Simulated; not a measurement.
# Simulated STM of Fe monolayer on Ag(111), started antiferromagnetic, part 2 of 4

What would an STM show on Fe monolayer on Ag(111), started antiferromagnetic at several biases?

Plane-wave DFT, PBE, built-in PAW (the session's first sound run).

So far, work function, upper face (eV): step 2 (relaxing the slab) 4.42.

In doubt: warnings of the run leave room for a lower electronic state, so energies may not be the lowest and differences between runs may mislead.

**3. Images and spectra**

This step: plane-wave DFT, PBE, built-in PAW; Tersoff-Hamann images.

In the Tersoff-Hamann model the current follows the density of the states between the Fermi level and the bias, at the tip's place. That density is a faint tail, so the mesh is dense, empty bands are added and converged tightly, and narrow windows give the spectrum.

Contents of input.yaml:

```yaml
crystal:
  lattice:
    - [5.7841334701, 0.0, 0.0]
    - [1.4460333675, 2.504603262, 0.0]
    - [0.0, 0.0, 26.3184253813]
  atoms:
    - { symbol: Ag, position: [0.33333333, 0.66666667, 0.3229676501] }
    - { symbol: Ag, position: [0.83333333, 0.66666667, 0.3229676501] }
    - { symbol: Ag, position: [0.0, 0.0, 0.4126904419] }
    - { symbol: Ag, position: [0.5, 0.0, 0.4126904419] }
    - { symbol: Ag, position: [0.1656219178, 0.335622731, 0.50459947] }
    - { symbol: Ag, position: [0.6656219216, 0.3356227285, 0.504599472] }
    - { symbol: Ag, position: [0.3299941414, 0.6721328528, 0.5969232757] }
    - { symbol: Ag, position: [0.8299941454, 0.6721328452, 0.5969232806] }
    - { symbol: Fe, position: [-0.0174030398, 0.0200468517, 0.681006293], spin: 3.0 }
    - { symbol: Fe, position: [0.4825969369, 0.0200469025, 0.6810063088], spin: -3.0 }
magnetization:
  spin_polarized: true
kpoints:
  mp_grid: { grid: [12, 24, 1] }
hamiltonian:
  xc: pbe
scf:
  occupations: { method: fermi_dirac, width: 0.05 }
  convergence: { dr2_threshold: 1.0e-09 }
  n_extra_bands: 22
efield:
  axis: 3
  dipole_correction: true
  ramp_position: 0.97
  ramp_width: 0.06
output:
  band_densities:
    - { e_range: [-0.05, 0] }
    - { e_range: [-0.4, 0] }
    - { e_range: [-1.2, 0] }
    - { e_range: [0, 0.05] }
    - { e_range: [0, 0.4] }
    - { e_range: [0, 1.2] }
    - { e_range: [-2.0, -1.8] }
    - { e_range: [-1.8, -1.6] }
    - { e_range: [-1.6, -1.4] }
    - { e_range: [-1.4, -1.2] }
    - { e_range: [-1.2, -1.0] }
    - { e_range: [-1.0, -0.8] }
    - { e_range: [-0.8, -0.6] }
    - { e_range: [-0.6, -0.4] }
    - { e_range: [-0.4, -0.2] }
    - { e_range: [-0.2, 0.0] }
    - { e_range: [0.0, 0.2] }
    - { e_range: [0.2, 0.4] }
    - { e_range: [0.4, 0.6] }
    - { e_range: [0.6, 0.8] }
    - { e_range: [0.8, 1.0] }
    - { e_range: [1.0, 1.2] }
    - { e_range: [1.2, 1.4] }
    - { e_range: [1.4, 1.6] }
    - { e_range: [1.6, 1.8] }
    - { e_range: [1.8, 2.0] }
  band_residual_tolerance: 0.0001
  dos: { projected: true, e_range: [-5, 4] }
  write_potential: true
  write_density: true
  volumetric_format: npy
```

Started as:

```sh
$ dft run input.yaml --threads 4 --pin off --max-ram 12288MiB --backend cpu --events-out ev --progress --plain --runs-dir out
```

Numbers of over 12 decimals in the logs are rounded to 6 here.

Log:

```text
[...]
Crystal: 10 atoms, lattice volume = 381.274 Å³
Basis set: ecut = 420 eV, 7467 PW (Γ)
Bands: 114, of which v1, the nominal top of the filled ones, is band 92 counted from 1 (91 counted from 0)
Symmetry: 1 space group operations
k-points: 146 of 288 (time reversal used)
[...]
Starting moments: Σ|m| = 6 μB on 2 of 10 sites
[...]
SCF iter   1: F=—  HF=-69682.481798 eV  |F-HF|=—  |Δ(HF+E_count)|=         —  Δρ=2.59e-2 (↑2.59e-2 ↓2.59e-2)  dr2=3.92e1  dr2_m=1.05e-1  M=-0.000 μB ∫|m|=6.008 μB  β_m=0.30  ethr=3.10e-3  p=0.000 e·Å  D=6.06e-7 V/Å  ΔV_dip=-0.00 eV  dr2_dipole=1.49e1  V_vac-E_F(+/−)=5.14/5.14 eV  ⟨swp⟩=6.3  Hψ=130834  notcnv=0  defer=1639
[...]
SCF iter  23: F=-69681.089044 eV  HF=-69681.089044 eV  |F-HF|=4.66e-10  |Δ(HF+E_count)|=   1.14e-9  Δρ=3.88e-7 (↑3.87e-7 ↓3.88e-7)  dr2=9.63e-10  dr2_m=1.69e-10  M=-0.000 μB ∫|m|=6.635 μB  ethr=1.00e-12  p=0.004 e·Å  D=1.74e-3 V/Å  ΔV_dip=-0.05 eV  dr2_dipole=2.70e-12  V_vac-E_F(+/−)=4.40/4.45 eV  ⟨swp⟩=16.3  Hψ=166030  notcnv=0
SCF 1 converged in 23 iterations: F = -69681.089044 eV  dr2 = 9.63e-10
[...]
SCF converged after 23 iterations
Magnetization: -0.0000 μB (92.0000 up, 92.0000 down)
Absolute magnetization: 6.6401 μB (∫|ρ↑−ρ↓|, with the PAW one-centre terms)
[...]
Per-site moments (μB) at R_I (Å): [(0.000568604, 1.192978), (-0.000568602, 1.192978), (0.00222714, 1.192978), (-0.00222714, 1.192978), (0.0017171, 1.192978), (-0.0017171, 1.192978), (-0.011130, 1.134795), (0.011130, 1.134795), (3.066948, 1.134795), (-3.066948, 1.134795)]
Free energy (F): -69681.089044 eV
[...]
Internal energy: -69681.020879 eV  (E = F + TS)
E sigma→0 (E₀):  -69681.054961 eV
Entropy (-TS):   -0.068165 eV (-6.817 meV/atom)
Fermi energy:    4.873814 eV
Dipole field:    D = 0.001739 V/Å  (p = 0.003663 e·Å, saw-weighted, corrected)
Work function:   Φ+ = 4.4018 eV   Φ− = 4.4475 eV
[...]
--- Band table (eV; the first three rows and the last of 292) ---
  k-point 0 ↑: bands = [... 88 lower, 2.8175, 3.9314, 4.1827, 4.5870, 4.8690, 5.0300, 5.2290, 5.5636, ... 18 higher]
  k-point 1 ↑: bands = [... 88 lower, 2.7928, 3.9750, 4.1828, 4.5827, 4.9022, 5.0607, 5.1801, 5.4509, ... 18 higher]
  k-point 2 ↑: bands = [... 88 lower, 2.7332, 4.0550, 4.2102, 4.5792, 4.9296, 5.0480, 5.1683, 5.3540, ... 18 higher]
  k-point 145 ↓: bands = [... 88 lower, 4.5074, 4.6256, 4.9418, 5.0698, 5.3611, 5.7964, 5.8762, 6.6907, ... 18 higher]
--- Band densities, each state counted as filled ---
  window                                       electrons  max residual (eV)  cut levels
  e_range: [-0.05, 0]                0.288194 + 0.288194             2.3e-6           0
  e_range: [-0.4, 0]                 1.520833 + 1.520833             2.4e-6           0
  e_range: [-1.2, 0]                 3.340278 + 3.340278             2.7e-6           0
  e_range: [0, 0.05]                 0.159722 + 0.159722             2.1e-6           0
  e_range: [0, 0.4]                  1.621528 + 1.621528             4.1e-6           0
  e_range: [0, 1.2]                  4.354167 + 4.354167             4.8e-5           0
  e_range: [-2, -1.8]                0.319444 + 0.319444             2.7e-6           0
  e_range: [-1.8, -1.6]              0.263889 + 0.263889             2.7e-6           0
  e_range: [-1.6, -1.4]              0.243056 + 0.243056             2.7e-6           0
  e_range: [-1.4, -1.2]              0.319444 + 0.319444             2.5e-6           0
  e_range: [-1.2, -1]                0.253472 + 0.253472             2.5e-6           0
  e_range: [-1, -0.8]                0.444444 + 0.444444             2.7e-6           0
  e_range: [-0.8, -0.6]              0.534722 + 0.534722             2.7e-6           0
  e_range: [-0.6, -0.4]              0.586806 + 0.586806             2.6e-6           0
  e_range: [-0.4, -0.2]              0.750000 + 0.750000             2.4e-6           0
  e_range: [-0.2, 0]                 0.770833 + 0.770833             2.3e-6           0
  e_range: [0, 0.2]                  0.777778 + 0.777778             4.0e-6           0
  e_range: [0.2, 0.4]                0.843750 + 0.843750             4.1e-6           0
  e_range: [0.4, 0.6]                1.104167 + 1.104167             2.7e-5           0
  e_range: [0.6, 0.8]                0.798611 + 0.798611             4.6e-5           0
  e_range: [0.8, 1]                  0.559028 + 0.559028             4.2e-5           0
  e_range: [1, 1.2]                  0.270833 + 0.270833             4.8e-5           0
  e_range: [1.2, 1.4]                0.482639 + 0.482639             4.4e-5           0
  e_range: [1.4, 1.6]                0.347222 + 0.347222             3.0e-5           0
  e_range: [1.6, 1.8]                0.295139 + 0.295139             3.0e-5           0
  e_range: [1.8, 2]                  0.461806 + 0.461806             2.4e-5           0
```

The job ended after 19 min (4 threads of Arm Neoverse V1, shared host; peak memory 11 GiB).

Numbers from this step:

```yaml
energy_at_zero_smearing: -69681.0550 eV
work_function_upper_face: 4.402 eV
work_function_lower_face: 4.447 eV
dipole_along_the_normal: 0.003663 e·Å
decay_constant_at_minus_0p05_v: 1.119 Å⁻¹
decay_constant_at_minus_0p4_v: 1.156 Å⁻¹
decay_constant_at_minus_1p2_v: 1.174 Å⁻¹
decay_constant_at_plus_0p05_v: 1.082 Å⁻¹
decay_constant_at_plus_0p4_v: 1.047 Å⁻¹
decay_constant_at_plus_1p2_v: 1.003 Å⁻¹
step_between_the_vacuum_levels: -0.04572 eV
```

Tip height over the top atom over a1 and a2. Constant current at the density 3.497e-04 e/Å^3, sample bias +0.4 V.

Ten even steps from '_' (2.980 Å) to '@' (3.016 Å):
```
@@@@@@%%**++++++**%%@@@@@@%%**++++++**%%
@@@@@@%%##**++++**##@@@@@@%%##**++++**##
%%@@@@@@%%****++**##%%@@@@@@%%****++**##
##%%%%%%%%##********##%%%%%%%%##********
**##%%%%%%##****++****##%%%%%%##****++**
++****######****++++++****######****++++
====++**********++======++**********++==
------==++******++==------==++******++==
--::::--==++****++==--::::--==++****++==
--......--==++**++==--......--==++**++==
--..____..--++++++++--..____..--++++++++
--..____..::==++**++--..____..::==++**++
==::______..--++****==::______..--++****
++--..____..--++****++--..____..--++****
**++::..__..--++**##**++::..__..--++**##
##**==......--++**%%##**==......--++**%%
%%##++--::..--++##%%%%##++--::..--++##%%
@@%%**==--::--++##%%@@%%**==--::--++##%%
@@@@%%**==--==++##%%@@@@%%**==--==++##%%
@@@@%%##++====++**%%@@@@%%##++====++**%%
```
Columns: a1 from 0 to 0.95; rows upwards: a2 from 0 to 0.95.

Tip height over the top atom over a1 and a2. Constant current at the density 5.300e-04 e/Å^3, sample bias -1.2 V.

Ten even steps from '_' (2.991 Å) to '@' (3.008 Å):
```
::--==++++++==::....::--==++++++==::....
::--==++++++==::::::::--==++++++==::::::
--====++++====----::--====++++====----::
==++++++++============++++++++==========
++++++++++========++++++++++++========++
**####**++======++++**####**++======++++
##%%####++======++####%%####++======++##
%%%%%%##**++====++##%%%%%%##**++====++##
%%@@@@%%**++====++##%%@@@@%%**++====++##
%%@@@@%%##++====++##%%@@@@%%##++====++##
%%@@@@%%##++==--==**%%@@@@%%##++==--==**
%%@@@@@@##++--::==++%%@@@@@@##++--::==++
##@@@@@@##++--::::++##@@@@@@##++--::::++
**%%@@@@##++::..::==**%%@@@@##++::..::==
++##%%%%##++::....::++##%%%%##++::....::
==##%%%%##++::..__..==##%%%%##++::..__..
--++##%%##++::..__..--++##%%##++::..__..
::==**####++::..____::==**####++::..____
..==++****++--..____..==++****++--..____
..--++++++++--..____..--++++++++--..____
```
Columns: a1 from 0 to 0.95; rows upwards: a2 from 0 to 0.95.

Tip height over the top atom over a1 and a2. Constant current at the density 5.300e-04 e/Å^3, sample bias -1.2 V, tip polarisation 0.4 along the up spin.

Ten even steps from '0' (2.91 Å) to '9' (3.06 Å):
```
99987542100023467899
99987643100123457899
99987643211123456789
99987653221123456789
99887654322223456788
99887654332233456788
88877654333334456788
88876654333344556788
88876544333445566788
88776543334445667788
88776543333455667788
88765433233455677888
88765432223456678888
98765432122345678899
98875421112345678899
99875421001245678899
99876421001235678999
99876431000134678899
99886531000124567899
99986532000123567899
```
Columns: a1 from 0 to 0.95; rows upwards: a2 from 0 to 0.95.

Tip height over the top atom over a1 and a2. Constant current at the density 1.600e-05 e/Å^3, sample bias -1.2 V, tip polarisation 0.4 along the up spin.

Values in Å, 12 rows by 16 columns, each cell a mean:
```
4.542 4.537 4.527 4.513 4.492 4.474 4.459 4.448 4.447 4.455 4.470 4.487 4.508 4.523 4.535 4.541
4.542 4.537 4.528 4.514 4.494 4.477 4.462 4.452 4.450 4.457 4.469 4.486 4.506 4.521 4.533 4.540
4.541 4.536 4.527 4.513 4.495 4.479 4.465 4.456 4.453 4.459 4.471 4.486 4.505 4.520 4.532 4.539
4.540 4.535 4.525 4.513 4.495 4.480 4.468 4.460 4.458 4.463 4.474 4.487 4.505 4.519 4.531 4.538
4.539 4.533 4.524 4.511 4.493 4.479 4.468 4.462 4.461 4.467 4.477 4.490 4.507 4.520 4.531 4.537
4.538 4.532 4.522 4.509 4.491 4.477 4.467 4.462 4.462 4.469 4.480 4.493 4.509 4.521 4.531 4.537
4.538 4.532 4.521 4.507 4.488 4.474 4.464 4.459 4.462 4.470 4.482 4.495 4.511 4.523 4.533 4.538
4.539 4.533 4.521 4.506 4.486 4.471 4.460 4.456 4.459 4.469 4.482 4.496 4.513 4.525 4.534 4.539
4.540 4.533 4.522 4.506 4.485 4.469 4.457 4.452 4.456 4.466 4.480 4.496 4.514 4.526 4.535 4.540
4.541 4.535 4.523 4.507 4.485 4.468 4.454 4.448 4.451 4.463 4.478 4.495 4.514 4.527 4.537 4.541
4.542 4.536 4.525 4.509 4.487 4.468 4.454 4.446 4.448 4.459 4.474 4.492 4.512 4.527 4.537 4.542
4.542 4.537 4.526 4.511 4.489 4.471 4.455 4.446 4.446 4.456 4.472 4.490 4.510 4.525 4.536 4.542
```
Columns: a1 from 0 to 0.95; rows upwards: a2 from 0 to 0.95.

Density over a1 and a2. Constant height 4.5 Å over the top atom, sample bias -1.2 V, tip polarisation 0.4 along the up spin.

Ten even steps from '0' (1.40 × 1e-5 e/Å³) to '9' (1.77 × 1e-5 e/Å³):
```
99876431000012457899
99876432000012457899
99876432100012457899
99876532100012456899
99876532100112456899
99876532111123456899
99876432111123456889
99876432111123456889
99876432111123457889
99875432111223467899
99875432111223467899
99875431111123567899
99875421101123567899
99875421001123567899
99875421000123567899
99875421000123567899
99875421000123467899
99875421000013467899
99876421000013467899
99876431000013467899
```
Columns: a1 from 0 to 0.95; rows upwards: a2 from 0 to 0.95.

Table of local density of states 4 A over the top atom by energy, zero at the Fermi level; values in e/(Å³ eV):

```
energy (eV)  mean over the cell  over the first top atom  over the second top atom  over Fe (atom 9)  over Ag (atom 7)
      -1.90              1.4e-5                   1.4e-5                    1.4e-5            1.4e-5            1.4e-5
      -1.70              8.5e-6                   8.6e-6                    8.6e-6            8.6e-6            8.4e-6
      -1.50              1.3e-5                   1.3e-5                    1.3e-5            1.3e-5            1.3e-5
      -1.30              2.0e-5                   2.1e-5                    2.1e-5            2.1e-5            2.0e-5
      -1.10              1.2e-5                   1.3e-5                    1.3e-5            1.3e-5            1.2e-5
      -0.90              4.1e-5                   4.2e-5                    4.2e-5            4.2e-5            4.1e-5
      -0.70              5.7e-5                   5.8e-5                    5.8e-5            5.8e-5            5.7e-5
      -0.50              5.1e-5                   5.1e-5                    5.1e-5            5.1e-5            5.1e-5
      -0.30              5.0e-5                   4.9e-5                    4.9e-5            4.9e-5            5.1e-5
      -0.10              4.9e-5                   4.7e-5                    4.7e-5            4.7e-5            5.0e-5
      -0.03              7.5e-5                   7.4e-5                    7.4e-5            7.4e-5            7.6e-5
       0.03              5.6e-5                   5.6e-5                    5.6e-5            5.6e-5            5.7e-5
       0.10              1.1e-4                   1.1e-4                    1.1e-4            1.1e-4            1.1e-4
       0.30              1.1e-4                   1.1e-4                    1.1e-4            1.1e-4            1.1e-4
       0.50              1.2e-4                   1.2e-4                    1.2e-4            1.2e-4            1.2e-4
       0.70              7.0e-5                   7.0e-5                    7.0e-5            7.0e-5            7.0e-5
       0.90              1.2e-4                   1.2e-4                    1.2e-4            1.2e-4            1.2e-4
       1.10              1.8e-4                   1.8e-4                    1.8e-4            1.8e-4            1.7e-4
       1.30              1.2e-4                   1.2e-4                    1.2e-4            1.2e-4            1.2e-4
       1.50              2.0e-4                   2.0e-4                    2.0e-4            2.0e-4            2.0e-4
       1.70              1.1e-4                   1.1e-4                    1.1e-4            1.1e-4            1.1e-4
       1.90              3.8e-4                   3.9e-4                    3.9e-4            3.9e-4            3.8e-4
```

The spin polarisation of the vacuum states at 4 A by energy, zero at the Fermi level:

```
energy (eV)  mean over the cell  over the first top atom  over the second top atom  over Fe (atom 9)  over Ag (atom 7)
      -1.90             -1.9e-7                    0.285                    -0.285             0.285            -0.170
      -1.70             -3.4e-7                    0.332                    -0.332             0.332            -0.305
      -1.50             -2.0e-7                    0.449                    -0.449             0.449            -0.206
      -1.30             -2.3e-7                    0.413                    -0.413             0.413            -0.257
      -1.10             -2.8e-7                    0.542                    -0.542             0.542            -0.343
      -0.90             -2.8e-7                    0.377                    -0.377             0.377            -0.212
      -0.70             -5.2e-7                    0.399                    -0.399             0.399            -0.188
      -0.50             -3.7e-7                    0.375                    -0.375             0.375            -0.103
      -0.30             -1.7e-7                    0.265                    -0.265             0.265           -0.0779
      -0.10              1.8e-7                    0.156                    -0.156             0.156          -0.00270
      -0.03              3.8e-7                    0.185                    -0.185             0.185            -0.150
       0.03              2.4e-7                   0.0860                   -0.0860            0.0860            -0.119
       0.10              5.0e-7                  -0.0235                    0.0235           -0.0235           -0.0787
       0.30              4.8e-7                   -0.205                     0.205            -0.205             0.216
       0.50             -2.7e-7                   -0.393                     0.393            -0.393             0.447
       0.70             9.8e-10                   -0.100                     0.100            -0.100           -0.0174
       0.90             -1.9e-7                   -0.132                     0.132            -0.132            0.0900
       1.10             -2.7e-7                  -0.0450                    0.0450           -0.0450            0.0249
       1.30              3.2e-8                   -0.170                     0.170            -0.170             0.105
       1.50             -2.0e-8                  -0.0592                    0.0592           -0.0592          -0.00464
       1.70              2.5e-7                  0.00375                  -0.00375           0.00375          -0.00107
       1.90             -2.5e-8                  -0.0846                    0.0846           -0.0846            0.0150
```

States from -1.2 to 0 eV. Planar mean of the window's density against height over the top atom:

```
height over the top atom (Å)  planar mean of the window's density (e/Å³)
                        1.50                                      0.0135
                        1.75                                     0.00821
                        2.00                                     0.00487
                        2.25                                     0.00283
                        2.50                                     0.00163
                        2.75                                      9.3e-4
                        3.00                                      5.3e-4
                        3.25                                      3.0e-4
                        3.50                                      1.7e-4
                        3.75                                      9.4e-5
                        4.00                                      5.2e-5
                        4.25                                      2.9e-5
                        4.50                                      1.6e-5
                        4.75                                      8.8e-6
                        5.00                                      4.8e-6
                        5.25                                      2.7e-6
                        5.50                                      1.5e-6
                        5.75                                      8.0e-7
                        6.00                                      4.4e-7
                        6.25                                      2.4e-7
                        6.50                                      1.3e-7
                        6.75                                      7.5e-8
```

Projected DOS per atom over height of the atomic layer and energy from the Fermi level. Layers: Ag2 Ag2 Ag2 Ag2 Fe2 from below.

Values in states/eV, 22 rows by 5 columns, each cell a mean:
```
0.06 0.07 0.09 0.06 0.08
0.05 0.06 0.07 0.06 0.09
0.08 0.09 0.09 0.09 0.15
0.09 0.11 0.12 0.11 0.21
0.12 0.12 0.13 0.14 0.30
0.15 0.16 0.14 0.17 0.40
0.18 0.17 0.14 0.19 0.62
0.21 0.21 0.16 0.19 1.55
0.21 0.17 0.17 0.21 3.41
0.25 0.20 0.17 0.17 2.80
0.25 0.24 0.24 0.18 1.94
0.25 0.21 0.23 0.28 1.35
0.23 0.20 0.21 0.25 0.56
0.23 0.20 0.20 0.23 0.44
0.23 0.19 0.22 0.27 1.05
0.25 0.24 0.32 0.56 3.56
1.36 1.18 1.04 0.90 4.61
4.03 3.96 3.22 1.71 1.96
4.22 2.64 3.71 2.39 0.57
3.44 2.16 3.08 3.10 0.41
3.80 3.39 3.28 3.82 0.40
2.61 3.09 2.92 3.38 0.32
```
Columns: height of the atomic layer (Å) from 8.5 to 17.9; rows upwards: energy from the Fermi level (eV) from -4.97 to 3.92.

[end of part 2 of 4]

[Logs are printed without paths, hosts, clocks, repeated set-up lines and the standing remarks that a program may print on its own settings, such as how far it seeks lower states.]

[Hosts, paths, dates, database ids (printed as entryN), source tags and the programs' standing remarks are cut or masked in the printed files.]
